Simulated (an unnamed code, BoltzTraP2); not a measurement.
# Strain and the band edges of KYSe2 (invented, chalcopyrite type)

Wanted: volume and shear deformation potentials of KYSe2 (invented, chalcopyrite type), with elastic constants from the same runs. The cell was relaxed beforehand at this level; its volume lies 17.9 % under that of the starting entry.

Method: DFT PBE, scalar-relativistic, plane waves, PAW, in the unnamed code.

**1. The structure**

Symmetry: I-42d, No. 122, tetragonal system. Conventional cell: a = 7.608 Å, b = 7.608 Å, c = 10.557 Å, α = 90.00°, β = 90.00°, γ = 90.00°. K has 4 Se at 3.31 Å nearest. Y has 4 Se at 2.73 Å nearest. Se has 2 Y at 2.73 Å and 2 K at 3.31 Å nearest. Farther neighbours and most contacts between anions are not listed.

As a file:

```cif
data_structure
_symmetry_space_group_name_H-M 'P 1'
_symmetry_Int_Tables_number 1
_cell_length_a 7.5367
_cell_length_b 7.5367
_cell_length_c 7.5367
_cell_angle_alpha 119.372
_cell_angle_beta 119.372
_cell_angle_gamma 91.091
_cell_volume 305.53
loop_
_atom_site_label
_atom_site_type_symbol
_atom_site_fract_x
_atom_site_fract_y
_atom_site_fract_z
_atom_site_occupancy
K1 K 0.00000 0.00000 0.00000 1
K2 K 0.75000 0.25000 0.50000 1
Y3 Y 0.50000 0.50000 0.00000 1
Y4 Y 0.25000 0.75000 0.50000 1
Se5 Se 0.37500 0.81449 0.93949 1
Se6 Se 0.87500 0.43551 0.06051 1
Se7 Se 0.18551 0.12500 0.56051 1
Se8 Se 0.56449 0.62500 0.43949 1
```

**2. Tighter thresholds**

The runs that follow take small differences, which need a base closer to rest than an ordinary relaxation gives.

Contents of input.yaml:

```yaml
crystal:
  lattice:
    - [-3.8040805104, 3.8040805104, 5.2782930982]
    - [3.8040805104, -3.8040805104, 5.2782930982]
    - [3.8040805104, 3.8040805104, -5.2782930982]
  atoms:
    - { symbol: K, position: [0.0, 0.0, 0.0] }
    - { symbol: K, position: [0.75, 0.25, 0.5] }
    - { symbol: "Y", position: [0.5, 0.5, 0.0] }
    - { symbol: "Y", position: [0.25, 0.75, 0.5] }
    - { symbol: Se, position: [0.375, 0.8144926337, -0.0605073663] }
    - { symbol: Se, position: [0.875, 0.4355073663, 0.0605073663] }
    - { symbol: Se, position: [0.1855073663, 0.125, 0.5605073663] }
    - { symbol: Se, position: [0.5644926337, 0.625, 0.4394926337] }
kpoints:
  mp_grid: { grid: [4, 4, 4] }
hamiltonian:
  xc: pbe
scf:
  occupations: { method: fixed }
output:
  forces: true
  stress: true
  eigenvalues: true
relax:
  adjacent_minimum: "off"
  f_tol: 0.001
  max_steps: 60
  cell: { stress_tol: 0.01 }
```

Run with:

```bash
$ dft run input.yaml --threads 4 --pin off --max-ram 9216MiB --backend cpu --events-out ev --progress --plain --runs-dir out
```

Numbers of over 12 decimals in the logs are rounded to 6 here.

Output:

```text
Engine: dft, x86_64-unknown-linux-gnu
Pseudopotentials: kind: paw
Pseudopotential: K, paw, valence charge 9, recommended cutoff 420 eV (normal), K.paw
Pseudopotential: Y, paw, valence charge 11, recommended cutoff 420 eV (normal), Y.paw
Pseudopotential: Se, paw, valence charge 16, recommended cutoff 420 eV (normal), Se.paw
Functional definition: PBE
  parameter kappa = 0.804
[...]
- [3.8040805104, 3.8040805104, -5.2782930982]
  atoms:
    - { symbol: K, position: [0.0, 0.0, 0.0] }
    - { symbol: K, position: [0.75, 0.25, 0.5] }
    - { symbol: Y, position: [0.500000, 0.500000, 0.0] }
    - { symbol: Y, position: [0.25, 0.75, 0.5] }
    - { symbol: Se, position: [0.375000, 0.814493, -0.060507] }
    - { symbol: Se, position: [0.875, 0.435507, 0.060507] }
    - { symbol: Se, position: [0.185507, 0.125000, 0.5605073663] }
    - { symbol: Se, position: [0.5644926337, 0.625, 0.439493] }
[key lines of the parts left out:]
SCF converged after 6 iterations
Free energy (F): -32661.678358 eV
Fermi energy:    3.297812 eV
P = ⅓ Tr σ = -0.0006 GPa (-0.006 kbar)
```

Elapsed: 4.4 s, on 4 threads of AMD EPYC 9R45, shared host; peak memory 0.93 GiB; 16 s of CPU time.

Little changed from the start: no atom moved by 0.005 Å and no cell edge by 0.1 %.

Numbers from this step:

* free energy: -32661.6784 eV
* pressure: -5.73e-4 GPa
* energy per atom: -4082.7098 eV
* volume per atom: 38.19 Å³
* VBM k: -0.5, -0.5, -0.5
* CBM k: 0, 0, 0
* gap on the ground-state mesh: 2.787 eV
* direct gap on the ground-state mesh: 2.978 eV

**3. Effective masses**

The curvature is taken from levels at small steps around each extremum, in 13 directions and at two step lengths.

input.yaml, the sections that differ from step 2:

```yaml
scf:
  occupations: { method: gaussian, width: 0.01 }
  n_extra_bands: 14
output:
  eigenvalues: true
  eigenstates:
    kpoints:
      - [0.0, 0.0, 0.0]
      - [-0.004843506, 0.004843506, 0.004843506]
      - [0.004843506, -0.004843506, 0.004843506]
      - [0.006720532, 0.006720532, -0.006720532]
      - [0.0, 0.0, 0.006849752]
      - [-0.006849752, 0.006849752, 0.0]
      - [0.001327258, 0.008177009, -0.001327258]
      - [-0.008177009, -0.001327258, 0.008177009]
      [... 98 more points cut here ...]
checkpoint:
  read: start.run
  write: ck
  compress: false
  write_wavefunctions: false
  write_every: 100000
# crystal, kpoints, hamiltonian: as in step 2
# relax: removed
```

Output:

```text
Warning: checkpoint.read: basis.xc_grid differs: saved 2, current 1 (points along each axis for each point of the dense box; where the key is left out runs that use forces, runs that use the stress, dielectric runs by a finite field, finite-displacement phonons, runs of phonons.displacement_patterns under a GGA or a meta-GGA, phonons by method: dfpt, dielectric runs by the response, runs on support functions, runs on [...]
[...]
--- Band table (eV; the first three rows and the last of 13) ---
  k-point 0: bands = [... 48 lower, 2.6077, 2.7428, 3.1069, 3.1069, 6.0849, 6.5141, 6.9610, 6.9610, ... 10 higher]
  k-point 1: bands = [... 48 lower, 2.7734, 2.8497, 2.9822, 3.1905, 6.5777, 6.6478, 6.8899, 6.9391, ... 10 higher]
  k-point 2: bands = [... 48 lower, 2.9017, 2.9017, 3.0278, 3.0278, 6.8253, 6.8253, 7.2132, 7.2132, ... 10 higher]
  k-point 12: bands = [... 48 lower, 3.0081, 3.0081, 3.2978, 3.2978, 6.8136, 6.8136, 6.8271, 6.8271, ... 10 higher]
[key lines of the parts left out:]
SCF converged after 2 iterations
Free energy (F): -32661.678406 eV
Fermi energy:    4.691393 eV
```

Elapsed: 18 s, on 4 threads; peak memory 1.5 GiB; 73 s of CPU time.

Numbers from this step:

```yaml
gap: 2.774 eV
least_direct_gap_at_the_extrema: 2.978 eV
```

Principal masses from central differences at 0.008 and 0.03 1/Å; none where several bands meet, where no mass tensor could be fitted or where the gap at the point is too small for a parabola. Band extrema:

| band | point | k1 | k2 | k3 | valleys in the zone | degeneracy | E - E_VBM (eV) | direct gap there (eV) | m1 (m_e) | m2 (m_e) | m3 (m_e) | DOS mass of one valley (m_e) | conductivity mass (m_e) | non-parabolicity (1/eV) |
| --- | --- | --- | --- | --- | --- | --- | --- | --- | --- | --- | --- | --- | --- | --- |
| conduction | Γ | 0 | 0 | 0 | 1 | 1 | 2.774 | 2.978 | 0.466 | 0.466 | 0.488 | 0.473 | 0.473 | - |
| valence | Γ-S_0 0.99 | 0.3764 | -0.3764 | 0.3764 | 4 | 1 | 0 | 3.38 | 0.92 | 1.95 | 4.24 | 1.96 | 1.63 | - |

The refined gap is 2.774 eV, 13 meV under the value on the ground-state mesh, which misses an extremum.

**4. Strained cell: uniform, +0.5 %**

Uniform scaling of the cell gives the volume potentials and the stiffness against it.

The cell differs from the one that the last finished run ended in (a 7.537 → 7.574 Å, b 7.537 → 7.574 Å, c 7.537 → 7.574 Å).

Contents of input.yaml:

```yaml
crystal:
  lattice:
    - [-3.823100913, 3.823100913, 5.3046845637]
    - [3.823100913, -3.823100913, 5.3046845637]
    - [3.823100913, 3.823100913, -5.3046845637]
  atoms:
    - { symbol: K, position: [0.0, 0.0, 0.0] }
    - { symbol: K, position: [0.75, 0.25, 0.5] }
    - { symbol: "Y", position: [0.5, 0.5, 0.0] }
    - { symbol: "Y", position: [0.25, 0.75, 0.5] }
    - { symbol: Se, position: [0.375, 0.8144926337, -0.0605073663] }
    - { symbol: Se, position: [0.875, 0.4355073663, 0.0605073663] }
    - { symbol: Se, position: [0.1855073663, 0.125, 0.5605073663] }
    - { symbol: Se, position: [0.5644926337, 0.625, 0.4394926337] }
kpoints:
  mp_grid: { grid: [4, 4, 4] }
hamiltonian:
  xc: pbe
scf:
  occupations: { method: gaussian, width: 0.01 }
  n_extra_bands: 9
output:
  forces: true
  stress: true
  eigenvalues: true
  eigenstates:
    kpoints:
      - [0.0, 0.0, 0.0]
      - [-0.376424609, 0.376424609, -0.376424609]
      - [-0.376424609, 0.376424609, 0.376424609]
  write_potential: true
  volumetric_format: npy
relax:
  adjacent_minimum: "off"
  f_tol: 0.002
  max_steps: 30
```

Output:

```text
[...]
atoms:
    - { symbol: K, position: [0, 0, 0] }
    - { symbol: K, position: [0.75, 0.250000, 0.5] }
    - { symbol: Y, position: [0.500000, 0.500000, 0] }
    - { symbol: Y, position: [0.250000, 0.75, 0.5] }
    - { symbol: Se, position: [0.375000, 0.812374, -0.062626] }
    - { symbol: Se, position: [0.875000, 0.437626, 0.062626] }
    - { symbol: Se, position: [0.187626, 0.125000, 0.562626] }
    - { symbol: Se, position: [0.562374, 0.625, 0.437374] }
[key lines of the parts left out:]
SCF converged after 5 iterations
Free energy (F): -32661.674123 eV
Fermi energy:    4.565308 eV
P = ⅓ Tr σ = -0.2898 GPa (-2.898 kbar)
```

The job ended after 7.3 s (4 threads; peak memory 0.93 GiB; 27 s of CPU time).

Relaxation path:

| step | energy less that of the first step (eV) | largest force component (eV/Å) |
| --- | --- | --- |
| 1 | 0.0000 | 0.0777 |
| 2 | -0.0025 | 0.0080 |
| 3 | -0.0025 | 0.0001 |

The run keeps the 8 symmetry operations that it works with, so distortions that break them were not tested.

The atoms that moved most (Å):

```
atom      dx      dy     dz  length
 Se6   0.016   0.000  0.000   0.016
 Se7   0.000   0.016  0.000   0.016
 Se8   0.000  -0.016  0.000   0.016
 Se5  -0.016   0.000  0.000   0.016
```

The relaxed structure:

```cif
data_structure
_symmetry_space_group_name_H-M 'P 1'
_symmetry_Int_Tables_number 1
_cell_length_a 7.5744
_cell_length_b 7.5744
_cell_length_c 7.5744
_cell_angle_alpha 119.372
_cell_angle_beta 119.372
_cell_angle_gamma 91.091
_cell_volume 310.14
loop_
_atom_site_label
_atom_site_type_symbol
_atom_site_fract_x
_atom_site_fract_y
_atom_site_fract_z
_atom_site_occupancy
K1 K 0.00000 0.00000 0.00000 1
K2 K 0.75000 0.25000 0.50000 1
Y3 Y 0.50000 0.50000 0.00000 1
Y4 Y 0.25000 0.75000 0.50000 1
Se5 Se 0.37500 0.81237 0.93737 1
Se6 Se 0.87500 0.43763 0.06263 1
Se7 Se 0.18763 0.12500 0.56263 1
Se8 Se 0.56237 0.62500 0.43737 1
```

From the run's Fermi level; bands 1 to 52 are filled. Levels at the listed points:

```
     k1      k2       k3  band 50 (eV)  band 51 (eV)  band 52 (eV)  band 53 (eV)  band 54 (eV)  band 55 (eV)
      0       0        0        -1.934        -1.559        -1.559         1.381         1.838         2.269
-0.3764  0.3764  -0.3764        -1.675        -1.552         -1.37         2.013         2.057          2.33
-0.3764  0.3764   0.3764        -1.675        -1.552         -1.37         2.013         2.057          2.33
```

The pressure is -0.29 GPa.

From the first step to the last the energy fell by 0.003 eV, and the largest move was 0.016 Å (Se6 and 3 other atoms alike).

**5. Strained cell: uniform, -0.5 %**

The opposite sign, so that central differences cancel the even orders.

The cell differs from the one that the last finished run ended in (a 7.574 → 7.499 Å, b 7.574 → 7.499 Å, c 7.574 → 7.499 Å).

Edit input.yaml of step 4 so:

```diff
@@ -2,5 +2,5 @@
   lattice:
-    - [-3.823100913, 3.823100913, 5.3046845637]
-    - [3.823100913, -3.823100913, 5.3046845637]
-    - [3.823100913, 3.823100913, -5.3046845637]
+    - [-3.7850601078, 3.7850601078, 5.2519016327]
+    - [3.7850601078, -3.7850601078, 5.2519016327]
+    - [3.7850601078, 3.7850601078, -5.2519016327]
   atoms:
```

Output:

```text
[...]
Crystal: 8 atoms, lattice volume = 300.969 Å³
Basis set: ecut = 420 eV, 5921 PW (Γ), exchange–correlation on 108×108×108 points (8 copies of the dense FFT grid, shifted against one another)
Bands: 61, of which v1, the nominal top of the filled ones, is band 52 counted from 1 (51 counted from 0)
Symmetry: 8 space group operations
[...]
atoms:
    - { symbol: K, position: [0, 0, 0] }
    - { symbol: K, position: [0.750000, 0.250000, 0.500000] }
    - { symbol: Y, position: [0.5, 0.5, 0] }
    - { symbol: Y, position: [0.250000, 0.750000, 0.500000] }
    - { symbol: Se, position: [0.375000, 0.816555, -0.058445] }
    - { symbol: Se, position: [0.875000, 0.433445, 0.058445] }
    - { symbol: Se, position: [0.183445, 0.125, 0.558445] }
    - { symbol: Se, position: [0.566555, 0.625, 0.441555] }
[key lines of the parts left out:]
SCF converged after 5 iterations
Free energy (F): -32661.673957 eV
Fermi energy:    4.820295 eV
P = ⅓ Tr σ = 0.3144 GPa (3.144 kbar)
```

The job ended after 7.2 s (4 threads; peak memory 0.92 GiB).

The steps of the relaxation:

| step | energy less that of the first step (eV) | largest force component (eV/Å) |
| --- | --- | --- |
| 1 | 0.0000 | 0.0808 |
| 2 | -0.0024 | 0.0145 |
| 3 | -0.0025 | 0.0000 |

The run keeps the 8 symmetry operations that it works with, so distortions that break them were not tested.

The atoms that moved most (Å):

| atom | dx | dy | dz | length |
| --- | --- | --- | --- | --- |
| Se5 | 0.016 | 0.000 | 0.000 | 0.016 |
| Se6 | -0.016 | 0.000 | 0.000 | 0.016 |
| Se7 | 0.000 | -0.016 | 0.000 | 0.016 |
| Se8 | 0.000 | 0.016 | 0.000 | 0.016 |

The relaxed structure:

```xyz
8
Lattice="-3.7851 3.7851 5.2519 3.7851 -3.7851 5.2519 3.7851 3.7851 -5.2519" Properties=species:S:1:pos:R:3 pbc="T T T"
K     0.0000    0.0000    0.0000
K     0.0000    3.7851    2.6260
Y     0.0000    0.0000    5.2519
Y     3.7851    0.0000    2.6260
Se    1.4501   -1.8925    6.5649
Se   -1.4501    1.8925    6.5649
Se    1.8925    2.3350   -1.3130
Se    1.8925    1.4501    3.9389
```

From the run's Fermi level; bands 1 to 52 are filled. Levels at the listed points:

| k1 | k2 | k3 | band 50 (eV) | band 51 (eV) | band 52 (eV) | band 53 (eV) | band 54 (eV) | band 55 (eV) |
| --- | --- | --- | --- | --- | --- | --- | --- | --- |
| 0 | 0 | 0 | -1.964 | -1.61 | -1.61 | 1.406 | 1.807 | 2.27 |
| -0.3764 | 0.3764 | -0.3764 | -1.707 | -1.588 | -1.391 | 1.985 | 2.018 | 2.316 |
| -0.3764 | 0.3764 | 0.3764 | -1.707 | -1.588 | -1.391 | 1.985 | 2.018 | 2.316 |

The pressure is 0.31 GPa.

From the first step to the last the energy fell by 0.003 eV, and the largest move was 0.016 Å (Se5 and 3 other atoms alike).

**6. Strained cell: along x, +0.5 %**

A stretch along x gives the potentials and stresses for that axis.

The cell differs from the one that the last finished run ended in (a 7.499 → 7.546 Å, b 7.499 → 7.546 Å, c 7.499 → 7.546 Å, α 119.4 → 119.1°).

Edit input.yaml of step 5 so:

```diff
@@ -2,5 +2,5 @@
   lattice:
-    - [-3.7850601078, 3.7850601078, 5.2519016327]
-    - [3.7850601078, -3.7850601078, 5.2519016327]
-    - [3.7850601078, 3.7850601078, -5.2519016327]
+    - [-3.823100913, 3.8040805104, 5.2782930982]
+    - [3.823100913, -3.8040805104, 5.2782930982]
+    - [3.823100913, 3.8040805104, -5.2782930982]
   atoms:
```

Output:

```text
[...]
Crystal: 8 atoms, lattice volume = 307.057 Å³
Basis set: ecut = 420 eV, 6009 PW (Γ), exchange–correlation on 108×108×108 points (8 copies of the dense FFT grid, shifted against one another)
Bands: 61, of which v1, the nominal top of the filled ones, is band 52 counted from 1 (51 counted from 0)
Symmetry: 4 space group operations
[...]
atoms:
    - { symbol: K, position: [0.000186576, 0.000186576, 0] }
    - { symbol: K, position: [0.749813, 0.249813, 0.500000] }
    - { symbol: Y, position: [0.499806, 0.499806, 0] }
    - { symbol: Y, position: [0.250194, 0.750194, 0.5] }
    - { symbol: Se, position: [0.375000, 0.813649, -0.061351] }
    - { symbol: Se, position: [0.875000, 0.436351, 0.061351] }
    - { symbol: Se, position: [0.186223, 0.125000, 0.561223] }
    - { symbol: Se, position: [0.563777, 0.625, 0.438777] }
[key lines of the parts left out:]
SCF converged after 4 iterations
Free energy (F): -32661.677400 eV
Fermi energy:    4.650114 eV
P = ⅓ Tr σ = -0.1177 GPa (-1.177 kbar)
```

Elapsed: 12 s, on 4 threads; peak memory 1 GiB.

Relaxation path:

```csv
step,energy less that of the first step (eV),largest force component (eV/Å)
1,0.0000,0.0324
2,-0.0003,0.0122
3,-0.0004,0.0021
4,-0.0004,0.0003
```

The run keeps the 4 symmetry operations that it works with, so distortions that break them were not tested.

The relaxed structure:

```xyz
8
Lattice="-3.8231 3.8041 5.2783 3.8231 -3.8041 5.2783 3.8231 3.8041 -5.2783" Properties=species:S:1:pos:R:3 pbc="T T T"
K     0.0000    0.0000    0.0020
K     0.0000    3.8041    2.6372
Y     0.0000    0.0000    5.2762
Y     3.8231    0.0000    2.6412
Se    1.4424   -1.9020    6.5979
Se   -1.4424    1.9020    6.5979
Se    1.9116    2.3678   -1.3196
Se    1.9116    1.4362    3.9587
```

From the run's Fermi level; bands 1 to 52 are filled. Levels at the listed points:

```csv
k1,k2,k3,band 50 (eV),band 51 (eV),band 52 (eV),band 53 (eV),band 54 (eV),band 55 (eV)
0,0,0,-1.941,-1.577,-1.577,1.385,1.83,2.27
-0.3764,0.3764,-0.3764,-1.68,-1.562,-1.377,2.002,2.048,2.318
-0.3764,0.3764,0.3764,-1.692,-1.563,-1.373,2.008,2.04,2.324
```

First to last step the energy falls by 0.000 eV; the largest move, 0.006 Å, is that of Se6 and 1 other atom alike.

**7. Strained cell: along x, -0.5 %**

The opposite sign, so that central differences cancel the even orders.

The cell differs from the one that the last finished run ended in (a 7.546 → 7.527 Å, b 7.546 → 7.527 Å, c 7.546 → 7.527 Å, α 119.1 → 119.6°, γ 91.2 → 90.9°).

Edit input.yaml of step 6 so:

```diff
@@ -2,5 +2,5 @@
   lattice:
-    - [-3.823100913, 3.8040805104, 5.2782930982]
-    - [3.823100913, -3.8040805104, 5.2782930982]
-    - [3.823100913, 3.8040805104, -5.2782930982]
+    - [-3.7850601078, 3.8040805104, 5.2782930982]
+    - [3.7850601078, -3.8040805104, 5.2782930982]
+    - [3.7850601078, 3.8040805104, -5.2782930982]
   atoms:
```

Output:

```text
[...]
Crystal: 8 atoms, lattice volume = 304.002 Å³
Basis set: ecut = 420 eV, 5937 PW (Γ), exchange–correlation on 108×108×108 points (8 copies of the dense FFT grid, shifted against one another)
Bands: 61, of which v1, the nominal top of the filled ones, is band 52 counted from 1 (51 counted from 0)
Symmetry: 4 space group operations
[...]
atoms:
    - { symbol: K, position: [-0.000165467, -0.000165467, 0.0] }
    - { symbol: K, position: [0.750165, 0.250165, 0.500000] }
    - { symbol: Y, position: [0.500170, 0.500170, 0.0] }
    - { symbol: Y, position: [0.249830, 0.749830, 0.500000] }
    - { symbol: Se, position: [0.375000, 0.815329, -0.059671] }
    - { symbol: Se, position: [0.875000, 0.434671, 0.059671] }
    - { symbol: Se, position: [0.184791, 0.125000, 0.559791] }
    - { symbol: Se, position: [0.565209, 0.625, 0.440209] }
[key lines of the parts left out:]
SCF converged after 2 iterations
Free energy (F): -32661.677403 eV
Fermi energy:    4.735803 eV
P = ⅓ Tr σ = 0.1198 GPa (1.198 kbar)
```

Run time: 11 s. Hardware: 4 threads; peak memory 0.99 GiB; 42 s of CPU time.

The steps of the relaxation:

```csv
step,energy less that of the first step (eV),largest force component (eV/Å)
1,0.0000,0.0331
2,-0.0003,0.0131
3,-0.0004,0.0018
4,-0.0004,0.0018
```

The run keeps the 4 symmetry operations that it works with, so distortions that break them were not tested.

Final coordinates:

```cif
data_structure
_symmetry_space_group_name_H-M 'P 1'
_symmetry_Int_Tables_number 1
_cell_length_a 7.5272
_cell_length_b 7.5272
_cell_length_c 7.5272
_cell_angle_alpha 119.622
_cell_angle_beta 119.287
_cell_angle_gamma 90.948
_cell_volume 304.00
loop_
_atom_site_label
_atom_site_type_symbol
_atom_site_fract_x
_atom_site_fract_y
_atom_site_fract_z
_atom_site_occupancy
K1 K 0.99983 0.99983 0.00000 1
K2 K 0.75017 0.25017 0.50000 1
Y3 Y 0.50017 0.50017 0.00000 1
Y4 Y 0.24983 0.74983 0.50000 1
Se5 Se 0.37500 0.81533 0.94033 1
Se6 Se 0.87500 0.43467 0.05967 1
Se7 Se 0.18479 0.12500 0.55979 1
Se8 Se 0.56521 0.62500 0.44021 1
```

From the run's Fermi level; bands 1 to 52 are filled. Levels at the listed points:

```csv
k1,k2,k3,band 50 (eV),band 51 (eV),band 52 (eV),band 53 (eV),band 54 (eV),band 55 (eV)
0,0,0,-1.958,-1.595,-1.595,1.399,1.813,2.264
-0.3764,0.3764,-0.3764,-1.704,-1.581,-1.387,1.994,2.024,2.326
-0.3764,0.3764,0.3764,-1.692,-1.579,-1.39,1.987,2.032,2.315
```

From the first step to the last the energy fell by 0.000 eV, and the largest move was 0.006 Å (Se5 and 1 other atom alike).

(Continued in part 2 of 2.)

[Launcher and loader lines and one remark on files are left out of these logs.]

[Logs are printed without paths, hosts, clocks, repeated set-up lines and the standing remarks that a program may print on its own settings, such as how far it seeks lower states.]

[Hosts, paths, dates, database ids (printed as entryN), source tags and the programs' standing remarks are cut or masked in the printed files.]
